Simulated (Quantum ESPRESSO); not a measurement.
# Ca2Si (Fm-3m): zone-centre phonons, part 3 of 4

Which modes does Ca2Si (Fm-3m) have at the zone centre?

Quantum ESPRESSO 7.5; DFT LDA, scalar-relativistic, plane waves, JTH PAW pseudopotentials.

So far. Step 6 (Zone-centre analysis): The rule moves no optical mode by more than 0.1 cm⁻¹. Step 7 (Modes along a direction of q (1 0 0)): The field moves one mode, from 229 to 284 cm⁻¹; the others stay.

### 9. Linear response at Γ, volume × 0.94

It starts from a fresh copy of the ground state of step 8.

Contents of ph.in:

```
phonons
 &inputph
    prefix='x',
    outdir='./tmp',
    fildyn='s.dyn',
    tr2_ph=1.0d-18,
    epsil=.true.,
 /
0.000000000000 0.000000000000 0.000000000000
```

On the command line:

```bash
> OMP_NUM_THREADS=1 mpirun -n 4 ph.x -nk 4 -in ph.in > ph.out
```

The log of the run:

```text
[banners, grids, parts of the stress and lines that vanish by symmetry left out]
[banner, memory and clock lines left out]
Program PHONON v.7.5

     ./tmp/x.save/

     file Ca.upf: wavefunction(s)  4S 3P 0P 3D 0D renormalized
     file Si.upf: wavefunction(s)  0S 0P renormalized

     IMPORTANT: XC functional enforced from input :
     Exchange-correlation= PW
                           (   1   4   0   0   0   0   0)
     Any further DFT definition will be discarded
     Please, verify this is what you really want

     G-vector sticks info

     Check: negative core charge=   -0.000002

     negative rho (up, down):  6.825E-03 0.000E+00
     Reading collected, re-writing distributed wavefunctions in ./tmp/

     Number and degeneracy of irreps per q-point
       N         xq(1)         xq(2)         xq(3)   N irreps
       1   0.000000000   0.000000000   0.000000000       3
        3   3   3

     Calculation of q =    0.0000000   0.0000000   0.0000000

     phonons

     bravais-lattice index     =            0
     lattice parameter (alat)  =       9.1645  a.u.
     unit-cell volume          =     544.2624 (a.u.)^3
     number of atoms/cell      =            3
     number of atomic types    =            2
     kinetic-energy cut-off    =      50.0000  Ry
     charge density cut-off    =     400.0000  Ry
     convergence threshold     =      1.0E-18
     beta                      =       0.7000
     number of iterations used =            4
     Exchange-correlation= PW
                           (   1   4   0   0   0   0   0)

     celldm(1)=    9.16448  celldm(2)=    0.00000  celldm(3)=    0.00000
     celldm(4)=    0.00000  celldm(5)=    0.00000  celldm(6)=    0.00000

     crystal axes: (cart. coord. in units of alat)
               a(1) = ( -0.7071  0.0000  0.7071 )
               a(2) = (  0.0000  0.7071  0.7071 )
               a(3) = ( -0.7071  0.7071  0.0000 )

     reciprocal axes: (cart. coord. in units 2 pi/alat)
               b(1) = ( -0.7071 -0.7071  0.7071 )
               b(2) = (  0.7071  0.7071  0.7071 )
               b(3) = ( -0.7071  0.7071 -0.7071 )

     Atoms inside the unit cell:

     Cartesian axes

     site n.  atom      mass           positions (alat units)
        1  Ca     40.0780   tau(    1) = (   -0.35355    0.35355    0.35355  )
        2  Ca     40.0780   tau(    2) = (   -1.06066    1.06066    1.06066  )
        3  Si     28.0850   tau(    3) = (    0.00000    0.00000    0.00000  )

     Computing dynamical matrix for
                    q = (   0.0000000   0.0000000   0.0000000 )

     49 Sym.Ops. (with q -> -q+G )

     G cutoff =  850.9731  (  73601 G-vectors)     FFT grid: ( 60, 60, 60)
     G cutoff =  425.4865  (  25893 G-vectors)  smooth grid: ( 45, 45, 45)
     number of k points=    29
                       cart. coord. in units 2pi/alat
        k(    1) = (   0.0000000   0.0000000   0.0000000), wk =   0.0039062
        k(    2) = (  -0.0883883   0.0883883  -0.0883883), wk =   0.0312500
        k(    3) = (  -0.1767767   0.1767767  -0.1767767), wk =   0.0312500
        [... further k-points left out ...]

     PseudoPot. # 1 for Ca read from file:
     ./pseudo/Ca.upf
     Pseudo is Projector augmented-wave + core cor, Zval = 10.0
     Shape of augmentation charge: SINC**2
     Using radial grid of 1017 points,  6 beta functions with:
                l(1) =   0
                l(2) =   0
                l(3) =   1
                l(4) =   1
                l(5) =   2
                l(6) =   2
     Q(r) pseudized with 0 coefficients

     PseudoPot. # 2 for Si read from file:
     ./pseudo/Si.upf
     Pseudo is Projector augmented-wave + core cor, Zval =  4.0
     Shape of augmentation charge: BESSEL
     Using radial grid of  988 points,  4 beta functions with:
                l(1) =   0
                l(2) =   0
                l(3) =   1
                l(4) =   1
     Q(r) pseudized with 0 coefficients

     Mode symmetry, O_h (m-3m)  point group:

     Electric field:
     Dielectric constant
     Born effective charges as d Force / d E

     Atomic displacements:
     There are    3 irreducible representations

     Representation     1      3 modes -  To be done

     Representation     2      3 modes -  To be done

     Representation     3      3 modes -  To be done

     Alpha used in Ewald sum =   2.8000

     negative rho (up, down):  6.825E-03 0.000E+00

     Electric Fields Calculation

      iter #   1   av.it.:   7.7
      thresh= 1.000E-02 alpha_mix =  0.700 |ddv_scf|^2 =  8.036E-07

      iter #   2   av.it.:  17.1
      thresh= 8.964E-05 alpha_mix =  0.700 |ddv_scf|^2 =  2.476E-07

      iter #   3   av.it.:  16.1
      thresh= 4.976E-05 alpha_mix =  0.700 |ddv_scf|^2 =  4.180E-10

      iter #   4   av.it.:  17.4
      thresh= 2.044E-06 alpha_mix =  0.700 |ddv_scf|^2 =  2.290E-11

      iter #   5   av.it.:  17.4
      thresh= 4.785E-07 alpha_mix =  0.700 |ddv_scf|^2 =  7.988E-13

      iter #   6   av.it.:  17.1
      thresh= 8.938E-08 alpha_mix =  0.700 |ddv_scf|^2 =  7.522E-15

      iter #   7   av.it.:  17.2
      thresh= 8.673E-09 alpha_mix =  0.700 |ddv_scf|^2 =  1.455E-16

      iter #   8   av.it.:  17.3
      thresh= 1.206E-09 alpha_mix =  0.700 |ddv_scf|^2 =  6.212E-19

     End of electric fields calculation

          Dielectric constant in cartesian axis

          (      19.428185645      -0.000000000      -0.000000000 )
          (      -0.000000000      19.428185645       0.000000000 )
          (       0.000000000       0.000000000      19.428185645 )

          Effective charges (d Force / dE) in cartesian axis without acoustic sum rule applied (asr)

           atom    1  Ca    Mean Z*:        2.09813
      Ex  (        2.09813       -0.00000       -0.00000 )
      Ey  (       -0.00000        2.09813       -0.00000 )
      Ez  (       -0.00000        0.00000        2.09813 )
           atom    2  Ca    Mean Z*:        2.09813
      Ex  (        2.09813        0.00000       -0.00000 )
      Ey  (       -0.00000        2.09813       -0.00000 )
      Ez  (        0.00000       -0.00000        2.09813 )
           atom    3  Si    Mean Z*:       -4.22584
      Ex  (       -4.22584       -0.00000       -0.00000 )
      Ey  (       -0.00000       -4.22584        0.00000 )
      Ez  (       -0.00000        0.00000       -4.22584 )

          Effective charges Sum: Mean:       -0.02958
             -0.02958       -0.00000       -0.00000
             -0.00000       -0.02958        0.00000
             -0.00000       -0.00000       -0.02958

          Effective charges (d Force / dE) in cartesian axis with asr applied:
           atom    1  Ca    Mean Z*:        2.10799
      E*x (        2.10799       -0.00000        0.00000 )
      E*y (       -0.00000        2.10799        0.00000 )
      E*z (        0.00000        0.00000        2.10799 )
           atom    2  Ca    Mean Z*:        2.10799
      E*x (        2.10799        0.00000        0.00000 )
      E*y (        0.00000        2.10799       -0.00000 )
      E*z (        0.00000       -0.00000        2.10799 )
           atom    3  Si    Mean Z*:       -4.21598
      E*x (       -4.21598        0.00000       -0.00000 )
      E*y (        0.00000       -4.21598        0.00000 )
      E*z (       -0.00000        0.00000       -4.21598 )

     Representation #   1 modes #   1   2   3

     Self-consistent Calculation

      iter #   1   av.it.:   7.9
      thresh= 1.000E-02 alpha_mix =  0.700 |ddv_scf|^2 =  4.305E-07

      iter #   2   av.it.:  16.5
      thresh= 6.561E-05 alpha_mix =  0.700 |ddv_scf|^2 =  1.086E-07

      iter #   3   av.it.:  16.7
      thresh= 3.296E-05 alpha_mix =  0.700 |ddv_scf|^2 =  5.181E-12

      iter #   4   av.it.:  18.0
      thresh= 2.276E-07 alpha_mix =  0.700 |ddv_scf|^2 =  1.388E-12

      iter #   5   av.it.:  17.1
      thresh= 1.178E-07 alpha_mix =  0.700 |ddv_scf|^2 =  7.513E-15

      iter #   6   av.it.:  17.6
      thresh= 8.668E-09 alpha_mix =  0.700 |ddv_scf|^2 =  1.566E-17

[...]
End of self-consistent calculation

     Convergence has been achieved

     Representation #   2 modes #   4   5   6

     Self-consistent Calculation

[...]
End of self-consistent calculation

     Convergence has been achieved

     Representation #   3 modes #   7   8   9

     Self-consistent Calculation

[...]
iter #   2   av.it.:  17.6
      thresh= 4.732E-05 alpha_mix =  0.700 |ddv_scf|^2 =  4.158E-08

      iter #   3   av.it.:  18.1
      thresh= 2.039E-05 alpha_mix =  0.700 |ddv_scf|^2 =  5.573E-10

      iter #   4   av.it.:  17.2
      thresh= 2.361E-06 alpha_mix =  0.700 |ddv_scf|^2 =  6.391E-12

      iter #   5   av.it.:  17.8
      thresh= 2.528E-07 alpha_mix =  0.700 |ddv_scf|^2 =  2.302E-14

      iter #   6   av.it.:  18.3
      thresh= 1.517E-08 alpha_mix =  0.700 |ddv_scf|^2 =  4.973E-16

      iter #   7   av.it.:  17.4
      thresh= 2.230E-09 alpha_mix =  0.700 |ddv_scf|^2 =  6.178E-18

      iter #   8   av.it.:  18.5
      thresh= 2.486E-10 alpha_mix =  0.700 |ddv_scf|^2 =  1.025E-19

     End of self-consistent calculation

     Convergence has been achieved

     Number of q in the star =    1
     List of q in the star:
          1   0.000000000   0.000000000   0.000000000

          Dielectric constant in cartesian axis

          (      19.428185645      -0.000000000      -0.000000000 )
          (      -0.000000000      19.428185645       0.000000000 )
          (       0.000000000       0.000000000      19.428185645 )

          Effective charges (d Force / dE) in cartesian axis without acoustic sum rule applied (asr)

           atom    1  Ca    Mean Z*:        2.09813
      Ex  (        2.09813       -0.00000       -0.00000 )
      Ey  (       -0.00000        2.09813       -0.00000 )
      Ez  (       -0.00000        0.00000        2.09813 )
           atom    2  Ca    Mean Z*:        2.09813
      Ex  (        2.09813        0.00000       -0.00000 )
      Ey  (       -0.00000        2.09813       -0.00000 )
      Ez  (        0.00000       -0.00000        2.09813 )
           atom    3  Si    Mean Z*:       -4.22584
      Ex  (       -4.22584       -0.00000       -0.00000 )
      Ey  (       -0.00000       -4.22584        0.00000 )
      Ez  (       -0.00000        0.00000       -4.22584 )

          Effective charges Sum: Mean:       -0.02958
             -0.02958       -0.00000       -0.00000
             -0.00000       -0.02958        0.00000
             -0.00000       -0.00000       -0.02958

          Effective charges (d Force / dE) in cartesian axis with asr applied:
           atom    1  Ca    Mean Z*:        2.10799
      E*x (        2.10799       -0.00000        0.00000 )
      E*y (       -0.00000        2.10799        0.00000 )
      E*z (        0.00000        0.00000        2.10799 )
           atom    2  Ca    Mean Z*:        2.10799
      E*x (        2.10799        0.00000        0.00000 )
      E*y (        0.00000        2.10799       -0.00000 )
      E*z (        0.00000       -0.00000        2.10799 )
           atom    3  Si    Mean Z*:       -4.21598
      E*x (       -4.21598        0.00000       -0.00000 )
      E*y (        0.00000       -4.21598        0.00000 )
      E*z (       -0.00000        0.00000       -4.21598 )

     Diagonalizing the dynamical matrix

     q = (    0.000000000   0.000000000   0.000000000 )

 **************************************************************************
     freq (    1) =       0.098629 [THz] =       3.289895 [cm-1]
     freq (    2) =       0.098629 [THz] =       3.289895 [cm-1]
     freq (    3) =       0.098629 [THz] =       3.289895 [cm-1]
     freq (    4) =       6.254810 [THz] =     208.637993 [cm-1]
     freq (    5) =       6.254810 [THz] =     208.637993 [cm-1]
     freq (    6) =       6.254810 [THz] =     208.637993 [cm-1]
     freq (    7) =       7.537388 [THz] =     251.420212 [cm-1]
     freq (    8) =       7.537388 [THz] =     251.420212 [cm-1]
     freq (    9) =       7.537388 [THz] =     251.420212 [cm-1]
 **************************************************************************

     Mode symmetry, O_h (m-3m)  point group:

     freq (   1-   3) =          3.3  [cm-1]   --> T_1u G_15  G_4- I
     freq (   4-   6) =        208.6  [cm-1]   --> T_2g G_25' G_5+ R
     freq (   7-   9) =        251.4  [cm-1]   --> T_1u G_15  G_4- I
```

Elapsed: 7.8 min, on 4 MPI ranks of Arm Neoverse V1, shared host.

Numbers from this step:

```yaml
miss_of_the_charge_sum_rule: 0.02958 e
largest_acoustic_frequency_at_the_zone_centre_before_the_sum_rule: 3.29 cm⁻¹
highest_optical_zone_centre_mode_no_lo_to_term: 251.4 cm⁻¹
lowest_optical_zone_centre_mode: 208.6 cm⁻¹
mean_high_frequency_dielectric_constant: 19.43
largest_born_charge_in_size_third_of_the_trace: 4.226 e
```

Born charge (rows field, columns displacement), before the sum rule (e), principal values of the symmetric part by kind of site:

```tsv
atom	atoms with these values	low	middle	high	mean
Ca1	2	2.10	2.10	2.10	2.10
Si3	1	-4.23	-4.23	-4.23	-4.23
```

In full for Si3:

```
-4.23  0.00  0.00
 0.00 -4.23  0.00
 0.00  0.00 -4.23
```

High-frequency dielectric tensor:

```
19.43  0.00  0.00
 0.00 19.43  0.00
 0.00  0.00 19.43
```

The highest optical mode without the LO-TO term lies at 251.4 cm⁻¹, and the lowest at 208.6 cm⁻¹.

### 10. Ground state, volume × 0.97

Contents of scf.in:

```
 &control
    calculation='scf',
    prefix='x',
    outdir='./tmp',
    pseudo_dir='./pseudo',
    tprnfor=.true.,
    tstress=.true.,
 /
 &system
    ibrav=0,
    nat=3,
    ntyp=2,
    ecutwfc=50.0,
    ecutrho=400.0,
    occupations='fixed',
    nbnd=14,
 /
 &electrons
    conv_thr=1.0d-12,
    mixing_beta=0.7,
    electron_maxstep=100,
 /
ATOMIC_SPECIES
 Ca     40.0780  Ca.upf
 Si     28.0850  Si.upf
CELL_PARAMETERS angstrom
    -3.465308296    0.000000000    3.465308296
     0.000000000    3.465308296    3.465308296
    -3.465308296    3.465308296    0.000000000
ATOMIC_POSITIONS crystal
 Ca     0.250000000   0.250000000   0.250000000
 Ca     0.750000000   0.750000000   0.750000000
 Si     0.000000000   0.000000000   0.000000000
K_POINTS automatic
 8 8 8 0 0 0
```

On the command line:

```bash
> OMP_NUM_THREADS=1 mpirun -n 4 pw.x -nk 4 -in scf.in > scf.out
```

The log of the run:

```text
[banners, grids, parts of the stress and lines that vanish by symmetry left out]
[banner, memory and clock lines left out]
Program PWSCF v.7.5

[...]
kinetic-energy cutoff     =      50.0000  Ry
     charge density cutoff     =     400.0000  Ry
     scf convergence threshold =      1.0E-12
[...]
Exchange-correlation= SLA PW NOGX NOGC
                           (   1   4   0   0   0   0   0)
[...]
48 Sym. Ops., with inversion, found
[...]
number of k points=    29
[...]
c_bands:  5 eigenvalues not converged
     c_bands:  1 eigenvalues not converged
     c_bands:  3 eigenvalues not converged
[...]
c_bands:  1 eigenvalues not converged
[...]
End of self-consistent calculation
[...]
highest occupied, lowest unoccupied level (ev):     5.7754    6.1265
!    total energy              =    -305.13266929 Ry
[...]
convergence has been achieved in  15 iterations
[...]
atom    1 type  1   force =     0.00000000    0.00000000   -0.00000000
     atom    2 type  1   force =    -0.00000000   -0.00000000    0.00000000
     atom    3 type  2   force =     0.00000000    0.00000000   -0.00000000
     Total force =     0.000000     Total SCF correction =     0.000000
[...]
total   stress  (Ry/bohr**3)                   (kbar)     P=       13.47
[...]
XML data file, charge density, pseudopotentials, collected wavefunctions
```

Elapsed: 29 s, on 4 MPI ranks; 1.9 min of CPU time.

This step gave:

```
volume per atom   : 27.74 Å³
pressure          : 1.347 GPa
gap on the k-mesh : 0.3511 eV
```

### 11. Zone-centre response, volume × 0.97

It starts from a fresh copy of the ground state of step 10.

ph.in is that of step 9.

On the command line:

```bash
> OMP_NUM_THREADS=1 mpirun -n 4 ph.x -nk 4 -in ph.in > ph.out
```

The log of the run:

```text
[banners, grids, parts of the stress and lines that vanish by symmetry left out]
[banner, memory and clock lines left out]
Program PHONON v.7.5

[...]
Exchange-correlation= PW
                           (   1   4   0   0   0   0   0)
[...]
kinetic-energy cut-off    =      50.0000  Ry
     charge density cut-off    =     400.0000  Ry
     convergence threshold     =      1.0E-18
[...]
Exchange-correlation= PW
                           (   1   4   0   0   0   0   0)
[...]
q = (   0.0000000   0.0000000   0.0000000 )
     49 Sym.Ops. (with q -> -q+G )
     G cutoff =  868.9839  (  75745 G-vectors)     FFT grid: ( 60, 60, 60)
     G cutoff =  434.4920  (  26813 G-vectors)  smooth grid: ( 45, 45, 45)
     number of k points=    29
[...]
Mode symmetry, O_h (m-3m)  point group:
[...]
Dielectric constant
[...]
End of electric fields calculation
          Dielectric constant in cartesian axis
[...]
Effective charges Sum: Mean:       -0.02563
[...]
Effective charges (d Force / dE) in cartesian axis with asr applied:
           atom    1  Ca    Mean Z*:        2.02907
[...]
atom    2  Ca    Mean Z*:        2.02907
[...]
atom    3  Si    Mean Z*:       -4.05814
[...]
q = (    0.000000000   0.000000000   0.000000000 )
[...]
freq (    1) =       0.088039 [THz] =       2.936662 [cm-1]
     freq (    2) =       0.088039 [THz] =       2.936662 [cm-1]
     freq (    3) =       0.088039 [THz] =       2.936662 [cm-1]
     freq (    4) =       6.054057 [THz] =     201.941611 [cm-1]
     freq (    5) =       6.054057 [THz] =     201.941611 [cm-1]
     freq (    6) =       6.054057 [THz] =     201.941611 [cm-1]
     freq (    7) =       7.190542 [THz] =     239.850657 [cm-1]
     freq (    8) =       7.190542 [THz] =     239.850657 [cm-1]
     freq (    9) =       7.190542 [THz] =     239.850657 [cm-1]
[...]
Mode symmetry, O_h (m-3m)  point group:
     freq (   1-   3) =          2.9  [cm-1]   --> T_1u G_15  G_4- I
     freq (   4-   6) =        201.9  [cm-1]   --> T_2g G_25' G_5+ R
     freq (   7-   9) =        239.9  [cm-1]   --> T_1u G_15  G_4- I
```

It took 7.7 min on 4 MPI ranks; 31 min of CPU time.

Read from the output:

```
miss of the charge sum rule                                       : 0.02563 e
largest acoustic frequency at the zone centre before the sum rule : 2.94 cm⁻¹
highest optical zone-centre mode (no LO-TO term)                  : 239.8 cm⁻¹
lowest optical zone-centre mode                                   : 201.9 cm⁻¹
mean high-frequency dielectric constant                           : 16.75
largest Born charge in size (third of the trace)                  : 4.067 e
```

Born charge (rows field, columns displacement), before the sum rule (e), principal values of the symmetric part by kind of site:

```tsv
atom	atoms with these values	low	middle	high	mean
Ca1	2	2.02	2.02	2.02	2.02
Si3	1	-4.07	-4.07	-4.07	-4.07
```

In full for Ca1:

```
2.02 0.00 0.00
0.00 2.02 0.00
0.00 0.00 2.02
```

The highest optical mode without the LO-TO term lies at 239.8 cm⁻¹, -11.6 from the run before, and the lowest at 201.9 cm⁻¹.

### 12. Self-consistent run for the response, volume × 1.03

scf.in: that of step 10 with these lines changed.

```diff
@@ -26,5 +26,5 @@
 CELL_PARAMETERS angstrom
-    -3.465308296    0.000000000    3.465308296
-     0.000000000    3.465308296    3.465308296
-    -3.465308296    3.465308296    0.000000000
+    -3.535333390    0.000000000    3.535333390
+     0.000000000    3.535333390    3.535333390
+    -3.535333390    3.535333390    0.000000000
 ATOMIC_POSITIONS crystal
```

On the command line:

```bash
> OMP_NUM_THREADS=1 mpirun -n 4 pw.x -nk 4 -in scf.in > scf.out
```

The log of the run:

```text
[banners, grids, parts of the stress and lines that vanish by symmetry left out]
[banner, memory and clock lines left out]
Program PWSCF v.7.5

[...]
kinetic-energy cutoff     =      50.0000  Ry
     charge density cutoff     =     400.0000  Ry
     scf convergence threshold =      1.0E-12
[...]
Exchange-correlation= SLA PW NOGX NOGC
                           (   1   4   0   0   0   0   0)
[...]
48 Sym. Ops., with inversion, found
[...]
number of k points=    29
[...]
c_bands:  1 eigenvalues not converged
     c_bands:  1 eigenvalues not converged
[...]
c_bands:  5 eigenvalues not converged
     c_bands:  2 eigenvalues not converged
[...]
End of self-consistent calculation
[...]
highest occupied, lowest unoccupied level (ev):     5.2446    5.6942
!    total energy              =    -305.13277954 Ry
[...]
convergence has been achieved in  13 iterations
[...]
atom    1 type  1   force =    -0.00000000   -0.00000000   -0.00000000
     atom    2 type  1   force =     0.00000000    0.00000000    0.00000000
     atom    3 type  2   force =    -0.00000000   -0.00000000    0.00000000
     Total force =     0.000000     Total SCF correction =     0.000000
[...]
total   stress  (Ry/bohr**3)                   (kbar)     P=      -11.83
[...]
XML data file, charge density, pseudopotentials, collected wavefunctions
```

It took 26 s on 4 MPI ranks; 1.7 min of CPU time.

Read from the output:

```
volume per atom   : 29.46 Å³
pressure          : -1.183 GPa
gap on the k-mesh : 0.4496 eV
```

(Part 3 of 4 ends here.)

[Host names and launcher messages were left out of these logs when they were recorded.]

[Logs are printed without paths, hosts, clocks, repeated set-up lines and the standing remarks that a program may print on its own settings, such as how far it seeks lower states.]

[Hosts, paths, dates, database ids (printed as entryN), source tags and the programs' standing remarks are cut or masked in the printed files.]
